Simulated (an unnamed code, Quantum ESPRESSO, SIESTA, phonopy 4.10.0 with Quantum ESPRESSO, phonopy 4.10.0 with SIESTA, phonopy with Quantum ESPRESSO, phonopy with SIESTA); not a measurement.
# BeAgI3 (Pm-3m): modes at Γ in several programs

Is this structure of BeAgI3 (Pm-3m) stable at the zone centre, and do the programs agree?

Main program and level: Quantum ESPRESSO 7.5; DFT LDA, scalar-relativistic, plane waves, PseudoDojo norm-conserving pseudopotentials (first level).

Most raw output is cut from this account.

The structure was built from a prototype and need not be the compound's stable phase.

### 1. The structure

It takes space group Pm-3m (No. 221, cubic). The conventional cell has a = 5.141 Å, b = 5.141 Å, c = 5.141 Å, α = 90.00°, β = 90.00°, γ = 90.00°. Nearest to Ag lie 12 I at 3.64 Å. Nearest to Be lie 6 I at 2.57 Å. I has 2 Be at 2.57 Å and 4 Ag at 3.64 Å nearest. Farther neighbours and most contacts between anions are not listed.

### 2. A probe with smearing

A cheap run with smearing and empty bands tells whether the crystal has a gap, which sets the smearing width and the k meshes later on.

This step: DFT LDA, scalar-relativistic, plane waves, PAW; PAW set soft_1 (unnamed code).

input.yaml reads:

```yaml
crystal:
  lattice:
    - [5.141, 0.0, 0.0]
    - [0.0, 5.141, 0.0]
    - [0.0, 0.0, 5.141]
  atoms:
    - { symbol: Ag, position: [0.0, 0.0, 0.0] }
    - { symbol: Be, position: [0.5, 0.5, 0.5] }
    - { symbol: I, position: [0.5, 0.5, 0.0] }
    - { symbol: I, position: [0.5, 0.0, 0.5] }
    - { symbol: I, position: [0.0, 0.5, 0.5] }
kpoints:
  mp_grid: { grid: [4, 4, 4] }
hamiltonian:
  xc: lda
  pseudopotentials: { kind: paw, paw: { folder: soft_1 }, xc_functional: pbe }
scf:
  occupations: { method: gaussian, width: 0.1 }
output:
  forces: true
  stress: true
  eigenvalues: true
```

Run with:

```console
$ dft run input.yaml --threads 4 --pin off --max-ram 9216MiB --backend cpu --events-out ev --progress --plain --runs-dir out
```

Elapsed: 1.2 s, on 4 threads of Arm Neoverse V1, shared host; peak memory 0.43 GiB; 4.2 s of CPU time.

Numbers from this step:

```yaml
pressure: 0.1437 GPa
volume_per_atom: 27.18 Å³
gap_on_the_k_mesh: 0 eV
```

No gap opens on this mesh, so smearing is kept; the start stands at 0.14 GPa.

### 3. Relaxing the cell, Quantum ESPRESSO LDA

A level has its own equilibrium cell, which is sought here; levels that aren't relaxed below take the first one's cell. Plane waves with PseudoDojo NC potentials: the basis doesn't move with the atoms and converges with the cutoff.

This step: DFT LDA, scalar-relativistic, plane waves, PseudoDojo norm-conserving pseudopotentials (Quantum ESPRESSO 7.5).

relax.py reads:

```python
import os
import numpy as np
from ase.io import read, write
from ase.calculators.espresso import Espresso, EspressoProfile
from ase.constraints import FixSymmetry
from ase.optimize import BFGS
from ase.filters import FrechetCellFilter

def calculator(label):
    return Espresso(profile=EspressoProfile(command='mpirun -n 4 pw.x -nk 4', pseudo_dir=os.path.abspath('pseudo')), directory=label,
                    pseudopotentials={'Ag': 'Ag.upf', 'Be': 'Be.upf', 'I': 'I.upf'}, kpts=(8, 8, 8),
                    input_data=dict(ecutwfc=92.0, ecutrho=368.0, occupations='smearing', smearing='fd', degauss=0.00735, conv_thr=1e-10,
                                    mixing_beta=0.7, electron_maxstep=200, tprnfor=True, tstress=True, disk_io='none'))

atoms = read('POSCAR')
atoms.set_constraint(FixSymmetry(atoms, symprec=1e-3))
atoms.calc = calculator('relax')
opt = BFGS(FrechetCellFilter(atoms), trajectory='relax.traj')
if not opt.run(fmax=0.002, steps=80):
    raise RuntimeError('relaxation not converged')
print('cell', atoms.cell.cellpar().round(4), 'volume per atom', round(atoms.get_volume() / len(atoms), 4))
```

POSCAR reads:

```
Ag Be I 
 1.0000000000000000
     5.1410000000000000    0.0000000000000000    0.0000000000000000
     0.0000000000000000    5.1410000000000000    0.0000000000000000
     0.0000000000000000    0.0000000000000000    5.1410000000000000
 Ag  Be  I  
   1   1   3
Direct
  0.0000000000000000  0.0000000000000000  0.0000000000000000
  0.5000000000000000  0.5000000000000000  0.5000000000000000
  0.5000000000000000  0.5000000000000000  0.0000000000000000
  0.5000000000000000  0.0000000000000000  0.5000000000000000
  0.0000000000000000  0.5000000000000000  0.5000000000000000
```

Run with:

```console
$ python relax.py
```

Step by step:

| step | energy less that of the first step (eV) | volume (Å³) |
| --- | --- | --- |
| 1 | 0.0000 | 135.88 |
| 2 | 0.0000 | 135.91 |
| 3 | -0.0004 | 136.58 |

| conventional cell, symmetrised | before | after | change |
| --- | --- | --- | --- |
| a (Å) | 5.141 | 5.150 | +0.2 % |
| b (Å) | 5.141 | 5.150 | +0.2 % |
| c (Å) | 5.141 | 5.150 | +0.2 % |
| volume (Å³/atom) | 27.18 | 27.32 | +0.5 % |

The relaxed structure:

```xyz
5
Lattice="5.1499 0.0000 0.0000 0.0000 5.1499 0.0000 0.0000 0.0000 5.1499" Properties=species:S:1:pos:R:3 pbc="T T T"
Ag    0.0000    0.0000    0.0000
Be    2.5750    2.5750    2.5750
I     2.5750    2.5750    0.0000
I     2.5750    0.0000    2.5750
I     0.0000    2.5750    2.5750
```

Numbers from this step:

```yaml
volume_per_atom: 27.32 Å³
```

The cutoff is raised for this step, since the stress converges more slowly than the forces and a low one would shrink the cell.

### 4. Forces on displaced atoms, Quantum ESPRESSO LDA (own cell)

At the zone centre all cells move alike, so single atoms of the unit cell are moved, by 0.02 Å along the few directions that symmetry leaves unlike.

forces.py reads:

```python
import os
import numpy as np
from ase.io import read, write
from ase.calculators.espresso import Espresso, EspressoProfile
from glob import glob

def calculator(label):
    return Espresso(profile=EspressoProfile(command='mpirun -n 4 pw.x -nk 4', pseudo_dir=os.path.abspath('pseudo')), directory=label,
                    pseudopotentials={'Ag': 'Ag.upf', 'Be': 'Be.upf', 'I': 'I.upf'}, kpts=(8, 8, 8),
                    input_data=dict(ecutwfc=78.0, ecutrho=312.0, occupations='smearing', smearing='fd', degauss=0.00735, conv_thr=1e-10,
                                    mixing_beta=0.7, electron_maxstep=200, tprnfor=True, tstress=False, disk_io='none'))

forces = []
for name in sorted(glob('POSCAR-*')):
    atoms = read(name, format='vasp')
    atoms.calc = calculator(name.replace('POSCAR', 'disp'))
    forces.append(atoms.get_forces())
    print(name, 'energy', round(atoms.get_potential_energy(), 6), 'eV  largest force', round(float(abs(forces[-1]).max()), 5), 'eV/A', flush=True)
np.save('forces.npy', np.array(forces))
```

POSCAR reads:

```
Ag Be I 
 1.0000000000000000
     5.1499039000000009    0.0000000000000000    0.0000000000000000
     0.0000000000000000    5.1499039000000009    0.0000000000000000
     0.0000000000000000    0.0000000000000000    5.1499039000000009
 Ag  Be  I  
   1   1   3
Direct
  0.0000000000000000  0.0000000000000000  0.0000000000000000
  0.5000000000000000  0.5000000000000000  0.5000000000000000
  0.5000000000000000  0.5000000000000000  0.0000000000000000
  0.5000000000000000  0.0000000000000000  0.5000000000000000
  0.0000000000000000  0.5000000000000000  0.5000000000000000
```

displace.py reads:

```python
import phonopy
from phonopy.interface.calculator import read_crystal_structure, write_supercells_with_displacements

cell, info = read_crystal_structure('POSCAR', interface_mode='vasp')
ph = phonopy.Phonopy(cell, supercell_matrix=[1, 1, 1], primitive_matrix='P')
ph.generate_displacements(distance=0.02)
write_supercells_with_displacements('vasp', ph.supercell, ph.supercells_with_displacements)
ph.save('phonopy_disp.yaml')
print(len(ph.supercells_with_displacements), 'displaced supercells of', len(ph.supercell), 'atoms')
```

Run with:

```console
$ python displace.py
$ python forces.py
```

The largest force components lie between 0.020 and 0.065 eV/Å.

### 5. Force constants by phonopy, Quantum ESPRESSO LDA (own cell)

Forces over shifts give the constants, symmetry fills in the rest, and the drift of the forces is removed so that the acoustic modes vanish at Γ.

phonons.py reads:

```python
import numpy as np
import phonopy

ph = phonopy.load('phonopy_disp.yaml', produce_fc=False, is_nac=False)
f = np.load('forces.npy')
ph.forces = f - f.mean(axis=1, keepdims=True)
ph.produce_force_constants()
ph.symmetrize_force_constants()
ph.run_qpoints([[0, 0, 0]])
print('THz', np.round(ph.qpoints.frequencies[0], 3))
ph.set_irreps([0, 0, 0], degeneracy_tolerance=0.05)
ph.show_irreps()
```

Run with:

```console
$ python phonons.py
```

Worked out from the results:

```
highest optical zone-centre mode (no LO-TO term) : 118.5 cm⁻¹
lowest optical zone-centre mode                  : -178.6 cm⁻¹
```

No LO-TO term; unit eigenvectors of the mass-weighted matrix. Modes at Γ, with each element's share of the kinetic energy (negative means imaginary):

| mode | frequency (cm⁻¹) | symmetry | Ag % | Be % | I % |
| --- | --- | --- | --- | --- | --- |
| 1 | -178.6 | T1u | 0 | 96 | 4 |
| 2 | -178.6 | T1u | 0 | 96 | 4 |
| 3 | -178.6 | T1u | 0 | 96 | 4 |
| 4 | -75.3 | T2u | 0 | 0 | 100 |
| 5 | -75.3 | T2u | 0 | 0 | 100 |
| 6 | -75.3 | T2u | 0 | 0 | 100 |
| 7 | -64.7 | T1u | 78 | 1 | 21 |
| 8 | -64.7 | T1u | 78 | 1 | 21 |
| 9 | -64.7 | T1u | 78 | 1 | 21 |
| 10 | 0.0 | T1u | 22 | 2 | 77 |
| 11 | 0.0 | T1u | 22 | 2 | 77 |
| 12 | 0.0 | T1u | 22 | 2 | 77 |
| 13 | 118.5 | T1u | 1 | 1 | 98 |
| 14 | 118.5 | T1u | 1 | 1 | 98 |
| 15 | 118.5 | T1u | 1 | 1 | 98 |

Displacements in mode 3 (-178.6 cm⁻¹), the largest set to 1:
```
Ag1  0.00  0.00  0.01
Be2  0.00  0.26  1.00
I3   0.00 -0.01  0.00
I4   0.00  0.00 -0.04
I5   0.00 -0.01 -0.04
```

Displacements in mode 9 (-64.7 cm⁻¹), the largest set to 1:
```
Ag1 -0.13  0.03  1.00
Be2  0.06 -0.02 -0.48
I3   0.04 -0.01 -0.20
I4   0.04 -0.01 -0.31
I5   0.03 -0.01 -0.31
```

The lowest optical mode at Γ is imaginary, 179i cm⁻¹.

### 6. Forces on displaced atoms, SIESTA LDA DZP

Strictly confined atomic orbitals (DZP) keep the basis small; forces then carry an error of the basis and a ripple from the real-space grid.

This step: DFT LDA, numerical atomic orbitals (DZP), PseudoDojo norm-conserving pseudopotentials converted to PSML (SIESTA 5.4.2).

forces.py reads:

```python
import os
import numpy as np
from ase.io import read, write
from ase.units import Rydberg
from ase.calculators.siesta import Siesta
from ase.calculators.siesta.parameters import Species
from glob import glob

def calculator(label):
    return Siesta(label='siesta', directory=label, command='mpirun -n 4 siesta < PREFIX.fdf > PREFIX.out', xc='PW92', basis_set='DZP',
                  energy_shift=0.002 * Rydberg, mesh_cutoff=800 * Rydberg, spin='non-polarized', pseudo_path=os.path.abspath('pseudo'), symlink_pseudos=True,
                  species=[Species(symbol=e, basis_set='DZP', pseudopotential=e + '.psml') for e in ['Ag', 'Be', 'I']],
                  fdf_arguments={'kgrid.MonkhorstPack': ['8 0 0 0.0', '0 8 0 0.0', '0 0 8 0.0'], 'SCF.DM.Tolerance': 1e-6, 'MaxSCFIterations': 200, 'SCF.MustConverge': True,
                                 'ElectronicTemperature': '0.1 eV', 'SCF.Mixer.Weight': 0.2, 'SCF.Mixer.History': 8, 'Diag.ParallelOverK': True, 'PAO.Polarization.NonPerturbative': True,
                                 'Grid.CellSampling': ['0.5 0.5 0.0', '0.5 0.0 0.5', '0.0 0.5 0.5']})

forces = []
for name in sorted(glob('POSCAR-*')):
    atoms = read(name, format='vasp')
    atoms.calc = calculator(name.replace('POSCAR', 'disp'))
    forces.append(atoms.get_forces())
    print(name, 'energy', round(atoms.get_potential_energy(), 6), 'eV  largest force', round(float(abs(forces[-1]).max()), 5), 'eV/A', flush=True)
np.save('forces.npy', np.array(forces))
```

POSCAR is that of step 4.

displace.py is that of step 4.

Run with:

```console
$ python displace.py
$ python forces.py
```

Worked out from the results:

```yaml
net_force_left_over_by_displaced_cell: 8.00e-5, 1.30e-4, 2.00e-5 eV/Å
```

The largest force components lie between 0.017 and 0.077 eV/Å.

### 7. Force constants by phonopy, SIESTA LDA DZP

phonons.py is that of step 5.

Run with:

```console
$ python phonons.py
```

Worked out from the results:

```yaml
highest_optical_zone_centre_mode_no_lo_to_term: 129.6 cm⁻¹
lowest_optical_zone_centre_mode: -166.7 cm⁻¹
```

No LO-TO term; unit eigenvectors of the mass-weighted matrix. The modes at Γ (shares of kinetic energy by element, %) (negative means imaginary):

| mode | frequency (cm⁻¹) | symmetry | Ag % | Be % | I % |
| --- | --- | --- | --- | --- | --- |
| 1 | -166.7 | T1u | 0 | 95 | 5 |
| 2 | -166.7 | T1u | 0 | 95 | 5 |
| 3 | -166.7 | T1u | 0 | 95 | 5 |
| 4 | -73.7 | T2u | 0 | 0 | 100 |
| 5 | -73.7 | T2u | 0 | 0 | 100 |
| 6 | -73.7 | T2u | 0 | 0 | 100 |
| 7 | -63.4 | T1u | 78 | 2 | 21 |
| 8 | -63.4 | T1u | 78 | 2 | 21 |
| 9 | -63.4 | T1u | 78 | 2 | 21 |
| 10 | 0.0 | T1u | 22 | 2 | 77 |
| 11 | 0.0 | T1u | 22 | 2 | 77 |
| 12 | 0.0 | T1u | 22 | 2 | 77 |
| 13 | 129.6 | T1u | 0 | 1 | 98 |
| 14 | 129.6 | T1u | 0 | 1 | 98 |
| 15 | 129.6 | T1u | 0 | 1 | 98 |

Displacements in mode 1 (-166.7 cm⁻¹), the largest set to 1:
```
Ag1  0.00  0.01  0.01
Be2  0.00  0.59  1.00
I3   0.00 -0.02  0.00
I4   0.00  0.00 -0.04
I5   0.00 -0.02 -0.04
```

Displacements in mode 9 (-63.4 cm⁻¹), the largest set to 1:
```
Ag1  0.03  0.69  1.00
Be2 -0.02 -0.33 -0.48
I3  -0.01 -0.21 -0.21
I4  -0.01 -0.14 -0.30
I5  -0.01 -0.21 -0.30
```

The highest optical mode goes from 119 cm⁻¹ in the first level to 130 cm⁻¹ in the same cell.

### 8. The two compared: Quantum ESPRESSO LDA PseudoDojo 78 (own cell) and SIESTA LDA DZP

Both runs label their modes, so like is set beside like.

Numbers from this step:

```yaml
root_mean_square_difference: 8.18 cm⁻¹
largest_difference: 11.91 cm⁻¹
```

Optical modes, paired by symmetry label. Frequencies side by side, by row:

| q (reciprocal lattice) | mode | Quantum ESPRESSO LDA PseudoDojo 78 (own cell) (cm⁻¹) | SIESTA LDA DZP (cm⁻¹) |
| --- | --- | --- | --- |
| 0 0 0 | 1 | -178.6 | -166.7 |
| 0 0 0 | 2 | -178.6 | -166.7 |
| 0 0 0 | 3 | -178.6 | -166.7 |
| 0 0 0 | 4 | -75.35 | -73.72 |
| 0 0 0 | 5 | -75.35 | -73.72 |
| 0 0 0 | 6 | -75.35 | -73.72 |
| 0 0 0 | 7 | -64.7 | -63.38 |
| 0 0 0 | 8 | -64.7 | -63.38 |
| 0 0 0 | 9 | -64.7 | -63.38 |
| 0 0 0 | 13 | 118.5 | 129.6 |
| 0 0 0 | 14 | 118.5 | 129.6 |
| 0 0 0 | 15 | 118.5 | 129.6 |

The largest difference on the solved modes is 11.9 cm⁻¹, 6.7 % of the first level's largest frequency in size, on a mode that goes from 179i to 167i cm⁻¹.

### 9. All levels side by side

Results are set side by side.

Optical modes at the zone centre, no LO-TO term. Levels:

| level | volume (Å³/atom) | highest (cm⁻¹) | median (cm⁻¹) | lowest optical (cm⁻¹) | imaginary modes |
| --- | --- | --- | --- | --- | --- |
| Quantum ESPRESSO LDA PseudoDojo 78 (own cell) | 27.32 | 118.5 | -70 | -178.6 | 9 |
| SIESTA LDA DZP | 27.32 | 129.6 | -68.5 | -166.7 | 9 |

The highest mode spans 118.5 to 129.6 cm⁻¹ over the rows.

### 10. What came out

```
space group after relaxation                                                   : Pm-3m
highest and lowest optical mode, Quantum ESPRESSO LDA PseudoDojo 78 (own cell) : 118 and -179 cm⁻¹
highest and lowest optical mode, SIESTA LDA DZP                                : 130 and -167 cm⁻¹
highest optical zone-centre mode (no LO-TO term) (first level)                 : 118.5 cm⁻¹
```

In words: With Quantum ESPRESSO LDA the optical modes of BeAgI3 at the zone centre run from 179i to 119 cm⁻¹, so the structure is a saddle point at this level. In the first level's cell, SIESTA LDA DZP misses Quantum ESPRESSO LDA PseudoDojo 78 by 4.6 % of its largest frequency in size (root mean square). Imaginary modes count as negative numbers here; near zero a small change of the force constants moves a frequency far, so these shares overstate differences in soft modes and another measure could rank the levels otherwise. Every level has imaginary modes at the zone centre, so this structure is a saddle point. These are harmonic frequencies at zero temperature: anharmonic shifts and linewidths and thermal expansion are left out. Spin-orbit coupling is left out, which can matter for the heavy elements here. In a metal the frequencies hang on the k mesh and the smearing, most of all near Kohn anomalies. The unnamed code's run uses PAW files made for PBE under another functional. The structure is a hypothetical one, built on a prototype. The electrons are smeared by 0.1 eV in the forces, which acts like an electron temperature; in a metal or semimetal, modes can move by several per cent with it and with the k mesh.

[Host names and launcher messages were left out of these logs when they were recorded.]

[Logs are printed without paths, hosts, clocks, repeated set-up lines and the standing remarks that a program may print on its own settings, such as how far it seeks lower states.]

[Hosts, paths, dates, database ids (printed as entryN), source tags and the programs' standing remarks are cut or masked in the printed files.]
